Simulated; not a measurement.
# The Hf2CO2 MXene monolayer under a gate

Aim: charge, voltage and capacitance of the Hf2CO2 MXene monolayer in a field-effect set-up.

Program: an electronic-structure code. Level of theory: plane-wave DFT, PBE-D3(BJ), built-in PAW. Results are calculated unless marked as measured.

**1. The starting structure**

The cell holds 5 atoms: 2 O, 2 Hf and 1 C. Its edges and angles: a = 3.289 Å, b = 3.289 Å, c = 40.953 Å, α = 90.0°, β = 90.0°, γ = 120.0°. Vacuum lies along c.

**2. Relaxing the slab**

The starting cell is a guess, so the in-plane lattice and the atoms are relaxed first, with the slab cut off from its images along the normal.

input.yaml

```yaml
crystal:
  lattice:
    - [3.289, 0.0, 0.0]
    - [-1.6445, 2.848357553, 0.0]
    - [0.0, 0.0, 40.9529467957]
  atoms:
    - { symbol: O, position: [0.3333333333, 0.6666666667, 0.4395288107] }
    - { symbol: Hf, position: [0.6666666667, 0.3333333333, 0.4683111504] }
    - { symbol: C, position: [0.0, 0.0, 0.5] }
    - { symbol: Hf, position: [0.3333333333, 0.6666666667, 0.5316888496] }
    - { symbol: O, position: [0.6666666667, 0.3333333333, 0.5604711893] }
  periodic: [true, true, false]
kpoints:
  mp_grid: { grid: [12, 12, 1] }
hamiltonian:
  xc: pbe
  dispersion: d3bj
scf:
  occupations: { method: fermi_dirac, width: 0.05 }
  convergence: { dr2_threshold: 1.0e-09 }
relax:
  f_tol: 0.004
  max_steps: 90
  cell: {}
output:
  write_potential: true
  write_density: true
  volumetric_format: npy
```

Run with:

```sh
> dft run input.yaml --threads 4 --pin off --max-ram 16384MiB --backend cpu --events-out ev --progress --plain --runs-dir out
```

Numbers of over 12 decimals in the logs are rounded to 6 here.

The log of the run:

```text
Warning: relax.cell: scf.convergence.dr2_threshold = 1e-9 eV is looser than the 2.23622978781e-10 eV advised for a relaxation that steers and ends on the stress (1e-10 eV for each atom of the cell: 5, times the square of relax.cell.stress_2d_tol = 0.05 N/m over 15.0 Å (the atoms' height at the walk's start and 5 Å past either face), 3.344e-2 GPa, over a crystal's default 0.05). What an SCF threshold leaves in a stress goes as its square root, and in the free energy as the threshold itself, and one threshold admits the most on a small cell: [figures from the program's tests cut] Set scf.convergence.dr2_threshold to 2.23622978781e-10 eV or tighter. [rest of the remark cut]
Engine: dft, aarch64-unknown-linux-gnu
Pseudopotentials: kind: paw
Pseudopotential: O, paw, valence charge 6, recommended cutoff 420 eV (normal), O.paw
Pseudopotential: Hf, paw, valence charge 26, recommended cutoff 420 eV (normal), Hf.paw
Pseudopotential: C, paw, valence charge 4, recommended cutoff 420 eV (normal), C.paw
Functional definition: PBE
  parameter kappa = 0.804
  parameter beta = 0.066725
  exchange = pbe_x(kappa = kappa, mu = beta*pi^2/3)
  correlation = pbe_c(beta = beta)
Crystal: 5 atoms, lattice volume = 383.657 Å³
Basis set: ecut = 420 eV, 7625 PW (Γ), exchange–correlation on 48×48×576 points (8 copies of the dense FFT grid, shifted against one another)
Bands: 41, of which v1, the nominal top of the filled ones, is band 34 counted from 1 (33 counted from 0)
Symmetry: 12 space group operations
Space group: P-3m1 (ITA 164), of the structure as read, at distance tolerance 7.3e-5 Å
k-points: 19 of 144
Non-local potential: O, projectors of the file, l = 0: 2, l = 1: 2, l = 2: 1
Non-local potential: Hf, projectors of the file, l = 0: 3, l = 1: 2, l = 2: 2, l = 3: 3
Non-local potential: C, projectors of the file, l = 0: 2, l = 1: 2, l = 2: 1
PAW form: soft (Blöchl's): semilocal exchange-correlation on the pseudo side does not see the compensation charge
PAW one-centre angular grid: O, 110 points (default); XC on 64 Gauss nodes
PAW one-centre angular grid: Hf, 590 points (default); XC on 64 Gauss nodes
PAW one-centre angular grid: C, 110 points (default); XC on 64 Gauss nodes
Initial density: superposition of atomic densities (neutral atoms: chi_scale 0, normalization atom), corrected by the library's trained network
Initial wavefunctions: pseudopotential atomic-orbital guess
Functional: x = pbe(κ = 0.804, μ = 0.219515), c = pbe(β = 0.066725)
SCF iter   1: F=—  HF=-32834.897999 eV  |F-HF|=—  |Δ(HF+E_count)|=         —  Δρ=2.38e-3  dr2=2.80e-2  ethr=1.77e-3  ⟨swp⟩=12.4  Hψ=4746  notcnv=0  defer=10
preconditioner: auto → Resta (q_TF=auto, 2.045 Å⁻¹)  ε∞=1.8  [insulator: Δε(μ)=0.844 eV  Ē_g=17.239 eV  σ=0.050 eV  W_gap=1.00  n_scr=26 (ndim 8)  ℏωp=15.2 eV  f_vac=0.814  D(μ)=0.00/eV (n_scr^D=0)  ε∞_Penn≈1.8  vacuum switching on, ρ_ref=2.2e-2 e/Å³]
SCF iter   2: F=—  HF=-32834.892634 eV  |F-HF|=—  |Δ(HF+E_count)|=   5.37e-3  Δρ=1.16e-3  dr2=6.28e-3  ethr=4.12e-5  ⟨swp⟩=3.7  Hψ=2136  notcnv=0  defer=28
SCF iter   3: F=—  HF=-32834.892294 eV  |F-HF|=—  |Δ(HF+E_count)|=   3.40e-4  Δρ=7.50e-4  dr2=3.54e-3  ethr=9.23e-6  ⟨swp⟩=3.1  Hψ=1677  notcnv=0  defer=28
SCF iter   4: F=—  HF=-32834.892038 eV  |F-HF|=—  |Δ(HF+E_count)|=   2.56e-4  Δρ=4.18e-4  dr2=8.39e-4  ethr=5.20e-6  ⟨swp⟩=2.8  Hψ=1450  notcnv=0  defer=28
SCF iter   5: F=—  HF=-32834.891952 eV  |F-HF|=—  |Δ(HF+E_count)|=   8.52e-5  Δρ=1.11e-4  dr2=3.10e-5  ethr=1.23e-6  ⟨swp⟩=3.2  Hψ=1450  notcnv=0  defer=28
SCF iter   6: F=—  HF=-32834.892052 eV  |F-HF|=—  |Δ(HF+E_count)|=   9.99e-5  Δρ=3.88e-5  dr2=4.54e-6  ethr=4.56e-8  ⟨swp⟩=3.4  Hψ=1869  notcnv=0  defer=28
SCF iter   7: F=—  HF=-32834.892045 eV  |F-HF|=—  |Δ(HF+E_count)|=   7.32e-6  Δρ=1.14e-5  dr2=3.32e-7  ethr=6.67e-9  ⟨swp⟩=3.1  Hψ=1753  notcnv=0  defer=28
SCF iter   8: F=—  HF=-32834.892045 eV  |F-HF|=—  |Δ(HF+E_count)|=   2.19e-7  Δρ=3.02e-6  dr2=1.98e-8  ethr=4.89e-10  ⟨swp⟩=3.5  Hψ=1796  notcnv=0  defer=28
SCF iter   9: F=-32834.892045 eV  HF=-32834.892045 eV  |F-HF|=4.45e-9  |Δ(HF+E_count)|=   6.60e-8  Δρ=5.78e-7  dr2=6.50e-10  ethr=1.47e-12  ⟨swp⟩=12.1  Hψ=9026  notcnv=0
SCF 1 converged in 9 iterations: F = -32834.892045 eV  dr2 = 6.50e-10
  greatest PAW one-centre occupation: 0.999 electrons in one spin orbital (limit 2), on the Hf atom at site 3 (counted from 0), in its partial waves of l = 0
relax step   1: F+E_penalty+E_count = -32834.89204524 eV  Δ(F+E_penalty+E_count) = +0.000e0 eV  max|allowed force component| = 4.495e0 eV/Å  Δτ_max = 0.0000 Å  P = -8.105 N/m  Ω = 383.657 Å³  fix = [c, alpha, beta]  reactions: c -0.000 N/m  (9 SCF iters, accepted)
Crystal: 5 atoms, lattice volume = 379.536 Å³
Basis set: ecut = 420 eV, 7553 PW (Γ), exchange–correlation on 48×48×576 points (8 copies of the dense FFT grid, shifted against one another)
Initial density: handed on by an earlier stage of this run
Initial wavefunctions: those handed on with the density
iter 1 solved again at ethr=1.93e-3 eV; its pass at ethr=3.10e-3 eV (dr2=1.31e0 eV) is discarded
SCF iter   1: F=—  HF=-32835.885294 eV  |F-HF|=—  |Δ(HF+E_count)|=         —  Δρ=1.42e-2  dr2=1.31e0  ethr=1.93e-3  ⟨swp⟩=1.8  Hψ=5484  notcnv=0
preconditioner: auto → Resta (q_TF=auto, 2.048 Å⁻¹)  ε∞=1.7  [insulator: Δε(μ)=0.951 eV  Ē_g=17.655 eV  σ=0.050 eV  W_gap=1.00  n_scr=26 (ndim 8)  ℏωp=15.2 eV  f_vac=0.811  D(μ)=0.00/eV (n_scr^D=0)  ε∞_Penn≈1.7  vacuum switching on, ρ_ref=2.3e-2 e/Å³]
SCF iter   2: F=—  HF=-32835.481844 eV  |F-HF|=—  |Δ(HF+E_count)|=   4.03e-1  Δρ=5.91e-3  dr2=1.17e-1  ethr=1.93e-3  ⟨swp⟩=4.4  Hψ=2112  notcnv=0  defer=7
SCF iter   3: F=—  HF=-32835.459344 eV  |F-HF|=—  |Δ(HF+E_count)|=   2.25e-2  Δρ=2.52e-3  dr2=3.39e-2  ethr=1.73e-4  ⟨swp⟩=4.4  Hψ=1838  notcnv=0  defer=21
SCF iter   4: F=—  HF=-32835.455946 eV  |F-HF|=—  |Δ(HF+E_count)|=   3.40e-3  Δρ=1.22e-3  dr2=5.78e-3  ethr=4.98e-5  ⟨swp⟩=3.0  Hψ=1492  notcnv=0  defer=23
SCF iter   5: F=—  HF=-32835.455934 eV  |F-HF|=—  |Δ(HF+E_count)|=   1.20e-5  Δρ=6.08e-4  dr2=9.58e-4  ethr=8.50e-6  ⟨swp⟩=2.9  Hψ=1615  notcnv=0  defer=25
SCF iter   6: F=—  HF=-32835.456048 eV  |F-HF|=—  |Δ(HF+E_count)|=   1.14e-4  Δρ=2.31e-4  dr2=1.39e-4  ethr=1.41e-6  ⟨swp⟩=3.3  Hψ=1628  notcnv=0  defer=24
SCF iter   7: F=—  HF=-32835.456075 eV  |F-HF|=—  |Δ(HF+E_count)|=   2.70e-5  Δρ=7.21e-5  dr2=1.18e-5  ethr=2.05e-7  ⟨swp⟩=2.9  Hψ=1765  notcnv=0  defer=24
SCF iter   8: F=—  HF=-32835.456104 eV  |F-HF|=—  |Δ(HF+E_count)|=   2.97e-5  Δρ=2.54e-5  dr2=1.28e-6  ethr=1.74e-8  ⟨swp⟩=3.2  Hψ=1818  notcnv=0  defer=24
[...]
SCF iter  10: F=-32835.764606 eV  HF=-32835.764606 eV  |F-HF|=0.00e0  |Δ(HF+E_count)|=   8.58e-9  Δρ=3.34e-7  dr2=2.35e-10  ethr=1.47e-12  ⟨swp⟩=13.2  Hψ=7397  notcnv=0
SCF 3 converged in 10 iterations: F = -32835.764606 eV  dr2 = 2.35e-10
relax step   3: F+E_penalty+E_count = -32835.76460581 eV  Δ(F+E_penalty+E_count) = -3.085e-1 eV  max|allowed force component| = 2.584e-1 eV/Å  Δτ_max = 0.1429 Å  P = -4.456 N/m  Ω = 389.256 Å³  energy of the carried Pulay correction = -3.119e-3 eV  fix = [c, alpha, beta]  reactions: c -0.000 N/m  (10 SCF iters, accepted)
[...]
relax step   4: F+E_penalty+E_count = -32835.79884864 eV  Δ(F+E_penalty+E_count) = -3.424e-2 eV  max|allowed force component| = 6.882e-1 eV/Å  Δτ_max = 0.1359 Å  P = -0.396 N/m  Ω = 373.595 Å³  energy of the carried Pulay correction = +5.721e-3 eV  fix = [c, alpha, beta]  reactions: c -0.000 N/m  (11 SCF iters, accepted)
[...]
relax step   5: F+E_penalty+E_count = -32835.83661638 eV  Δ(F+E_penalty+E_count) = -3.777e-2 eV  max|allowed force component| = 6.847e-2 eV/Å  Δτ_max = 0.0600 Å  P = -0.071 N/m  Ω = 376.803 Å³  energy of the carried Pulay correction = +3.881e-3 eV  fix = [c, alpha, beta]  reactions: c -0.000 N/m  (10 SCF iters, accepted)
[...]
relax step   6: F+E_penalty+E_count = -32835.83681114 eV  Δ(F+E_penalty+E_count) = -1.948e-4 eV  max|allowed force component| = 1.309e-2 eV/Å  Δτ_max = 0.0074 Å  P = +0.006 N/m  Ω = 377.154 Å³  energy of the carried Pulay correction = +3.680e-3 eV  fix = [c, alpha, beta]  reactions: c +0.000 N/m  (7 SCF iters, accepted)
[...]
relax step   7: F+E_penalty+E_count = -32835.83683837 eV  Δ(F+E_penalty+E_count) = -2.723e-5 eV  max|allowed force component| = 9.616e-4 eV/Å  Δτ_max = 0.0005 Å  P = -0.001 N/m  Ω = 377.120 Å³  energy of the carried Pulay correction = +3.700e-3 eV  fix = [c, alpha, beta]  reactions: c -0.000 N/m  (6 SCF iters, accepted)
[...]
relax step   8: F+E_penalty+E_count = -32835.83364775 eV  Δ(F+E_penalty+E_count) = +3.191e-3 eV  max|allowed force component| = 1.747e-3 eV/Å  Δτ_max = 0.0000 Å  P = -0.074 N/m  Ω = 377.120 Å³  fix = [c, alpha, beta]  reactions: c -0.000 N/m  stress off target by 7.42e-2 N/m on what of the cell is left free  SCF on the basis re-selected at this cell (its energy is not comparable with the rows above)  (6 SCF iters)
[...]
relax step   9: F+E_penalty+E_count = -32835.83375075 eV  Δ(F+E_penalty+E_count) = -1.030e-4 eV  max|allowed force component| = 4.751e-4 eV/Å  Δτ_max = 0.0004 Å  P = +0.008 N/m  Ω = 376.953 Å³  energy of the carried Pulay correction = +9.447e-5 eV  fix = [c, alpha, beta]  reactions: c +0.000 N/m  (6 SCF iters, accepted)
iter 1 solved again at ethr=6.99e-8 eV; its pass at ethr=3.10e-3 eV (dr2=4.75e-5 eV) is discarded
SCF iter   1: F=—  HF=-32835.833619 eV  |F-HF|=—  |Δ(HF+E_count)|=         —  Δρ=2.22e-6  dr2=3.94e-9  ethr=6.99e-8  ⟨swp⟩=7.1  Hψ=9012  notcnv=0
eigensolver tolerance schedule: the retry pair's looser diagonalisation over-reported the residual by 12052.47 of it (diagonalisation noise at 0.37 of the residual, at the tolerance the schedule requests for it); recorded, not acted on — ethr = c·dr2/N_el stays at c = 1.0e-1
preconditioner: auto → Resta (q_TF=auto, 2.051 Å⁻¹)  ε∞=1.8  [insulator: Δε(μ)=0.969 eV  Ē_g=17.515 eV  σ=0.050 eV  W_gap=1.00  n_scr=26 (ndim 8)  ℏωp=15.3 eV  f_vac=0.819  D(μ)=0.00/eV (n_scr^D=0)  ε∞_Penn≈1.8  vacuum switching on, ρ_ref=2.2e-2 e/Å³]
SCF iter   2: F=—  HF=-32835.833623 eV  |F-HF|=—  |Δ(HF+E_count)|=   4.27e-6  Δρ=1.06e-6  dr2=1.44e-9  ethr=5.80e-12  ⟨swp⟩=6.8  Hψ=3788  notcnv=0
SCF iter   3: F=-32835.833623 eV  HF=-32835.833623 eV  |F-HF|=5.17e-10  |Δ(HF+E_count)|=   1.14e-9  Δρ=5.62e-7  dr2=3.55e-10  ethr=1.47e-12  ⟨swp⟩=21.4  Hψ=8479  notcnv=0
SCF 10 converged in 3 iterations: F = -32835.833623 eV  dr2 = 3.55e-10
relax step  10: F+E_penalty+E_count = -32835.83362288 eV  Δ(F+E_penalty+E_count) = +1.279e-4 eV  max|allowed force component| = 4.582e-4 eV/Å  Δτ_max = 0.0000 Å  P = +0.007 N/m  Ω = 376.953 Å³  fix = [c, alpha, beta]  reactions: c +0.000 N/m  stress off target by 7.32e-3 N/m on what of the cell is left free  SCF on the basis re-selected at this cell (its energy is not comparable with the rows above)  (3 SCF iters)
basis re-selected at this cell: Δ(F+E_penalty+E_count) = +1.279e-4 eV, ΔP = -0.001 N/m vs the last step (what re-selecting the basis moved, of the pressure what is left beyond the Pulay correction that the steps carried, after the strain that the cell walked since its last selection, with what the two solves' SCF thresholds leave and, on support functions, any second-order correction that the steps lacked; it is no m [...]
WARN: The output density's exchange-correlation potential varies sharply where the density is thin. Do not read a vacuum level from v_tot or v_xc, or from such a field of the output density. On a cell that repeats whose density bears no net charge and no dipole along the vacuum's axis use v_es (v_loc + v_h of the components); under efield.dipole_correction with no amplitude use v_es + v_field, which holds any externa [...]
SCF converged after 3 iterations
Free energy (F): -32835.833623 eV
Harris-Foulkes:  -32835.833623 eV  (|F-HF|=5.17e-10)
Internal energy: -32835.833620 eV  (E = F + TS)
E sigma→0 (E₀):  -32835.833621 eV
Entropy (-TS):   -0.000003 eV (-0.001 meV/atom)
Fermi energy:    -4.905716 eV
--- Per-component energies (eV) ---
  E_band       = -1461.889534
  E_kinetic    = 1282.420243
  E_local      = -392362.937779  (includes V_loc(G=0)·N_el)
  E_nonlocal   = -2363.998662
  E_hartree    = 194997.042957
  E_xc         = -796.234763
  E_vxc        = -780.965652  (∫ρ·V_xc dr)
  E_paw        = -14270.040941  (= ΣΔE_a)
  E_vpaw       = 2769.505737  (= ΣTr[D̂ρ^β])
  E_aug_tail   = 0.004901  (compensation charges beyond the density's cutoff)
  E_ewald      = 180678.838006
  E_disp       = -0.927582  (pairwise vdW)
  E_smearing   = -0.000003  (= −TS)
  E_closure    = 0.000000  (closes the sum)
  Σ components = -32835.833623   (vs F -32835.833623, Δ=0.00e0)
--- Forces (eV/Å), atoms counted from 1 ---
  atom   1  O      0.00000000     0.00000000    -0.00045818
  atom   2  Hf     0.00000000     0.00000000     0.00015869
  atom   3  C      0.00000000     0.00000000     0.00000000
  atom   4  Hf     0.00000000    -0.00000000    -0.00015869
  atom   5  O      0.00000000    -0.00000000     0.00045818
  max |Σ_I F_I| component: 0.00e0 eV/Å
--- 2D stress c σ (N/m, compression-positive) ---
        0.007317      -0.000000       0.000000
        0.000000       0.007317       0.000000
        0.000000       0.000000       0.000000
  P = ½ c Tr σ = 0.0073 N/m
--- Band table (eV; the first three rows and the last of 19) ---
  k-point 0: bands = [... 30 lower, -9.6389, -6.7614, -5.3692, -5.3692, -3.1045, -3.1045, -2.7631, -1.4332, ... 3 higher]
  k-point 1: bands = [... 30 lower, -9.5111, -6.6056, -5.9622, -5.6244, -3.1753, -2.7863, -2.6158, -1.3776, ... 3 higher]
  k-point 2: bands = [... 30 lower, -9.2719, -7.0677, -6.3954, -6.0766, -3.5608, -2.2103, -2.1949, -1.3355, ... 3 higher]
  k-point 18: bands = [... 30 lower, -9.2500, -7.8586, -7.8152, -7.8152, -2.7662, -1.7629, -1.7629, -0.8398, ... 3 higher]
  the weakly bound empty levels are not read free of the cell's end (no_gap_told)
--- Relaxed structure (8 steps of the walk, 8 accepted, 2 SCFs on fresh bases) ---
  F+E_penalty+E_count = -32835.83362288 eV   max|allowed force component| = 4.582e-4 eV/Å   (the final SCF, on the basis selected at the relaxed cell)
  cell:  # Å, volume = 376.9528 Å³
    - [3.260135, 0.0, 0]
    - [-1.630068, 2.823360, 0]
    - [0, 0, 40.9529467957]
  atoms:
    - { symbol: O, position: [0.333333, 0.666667, 0.443470] }
    - { symbol: Hf, position: [0.666667, 0.333333, 0.466394] }
    - { symbol: C, position: [0, 0, 0.5] }
    - { symbol: Hf, position: [0.333333, 0.666667, 0.533606] }
    - { symbol: O, position: [0.666667, 0.333333, 0.556530] }
```

It took 63 s on 4 threads of Arm Neoverse V1, shared host; peak memory 0.89 GiB.

The steps of the relaxation:

```tsv
step	energy less that of the first step (eV)	largest force component (eV/Å)	volume (Å³)
1	0.0000	4.4949	383.66
2	-0.5641	3.3115	379.54
3	-0.8726	0.2584	389.26
4	-0.9068	0.6882	373.60
5	-0.9446	0.0685	376.80
6	-0.9448	0.0131	377.15
7	-0.9448	0.0010	377.12
8*	-0.9416	0.0017	377.12
9	-0.9417	0.0005	376.95
10*	-0.9416	0.0005	376.95
```

Relaxation steps marked * repeat the geometry before them on a plane-wave basis chosen anew for their cell, so energy and pressure can jump there.

Forces are held to the 12 operations that the run works with; a distortion that breaks them can't arise in this run.

```tsv
cell as run	before	after	change
a (Å)	3.289	3.260	-0.9 %
b (Å)	3.289	3.260	-0.9 %
```

The atoms that moved most (Å, along periodic axes as changes of fractional coordinates times the final cell, across vacuum about the mean position):

```tsv
atom	dx	dy	dz	length
O5	0.000	0.000	-0.161	0.161
O1	0.000	0.000	0.161	0.161
Hf4	0.000	0.000	0.078	0.078
Hf2	0.000	0.000	-0.078	0.078
```

The relaxed structure:

```xyz
5
Lattice="3.2601 0.0000 0.0000 -1.6301 2.8234 0.0000 0.0000 0.0000 40.9529" Properties=species:S:1:pos:R:3
O     0.0000    1.8822   18.1614
Hf    1.6301    0.9411   19.1002
C     0.0000    0.0000   20.4765
Hf    0.0000    1.8822   21.8527
O     1.6301    0.9411   22.7915
```

The lattice constant a goes from 3.289 to 3.260 Å.

[end of part 1 of 3]

[Logs are printed without paths, hosts, clocks, repeated set-up lines and the standing remarks that a program may print on its own settings, such as how far it seeks lower states.]

[Hosts, paths, dates, database ids (printed as entryN), source tags and the programs' standing remarks are cut or masked in the printed files.]

[Maps of the electrostatic potential energy from the program leave out the sawtooth potential of an applied field or a dipole correction, so their vacuum need not be flat; planar profiles and work functions include it.]
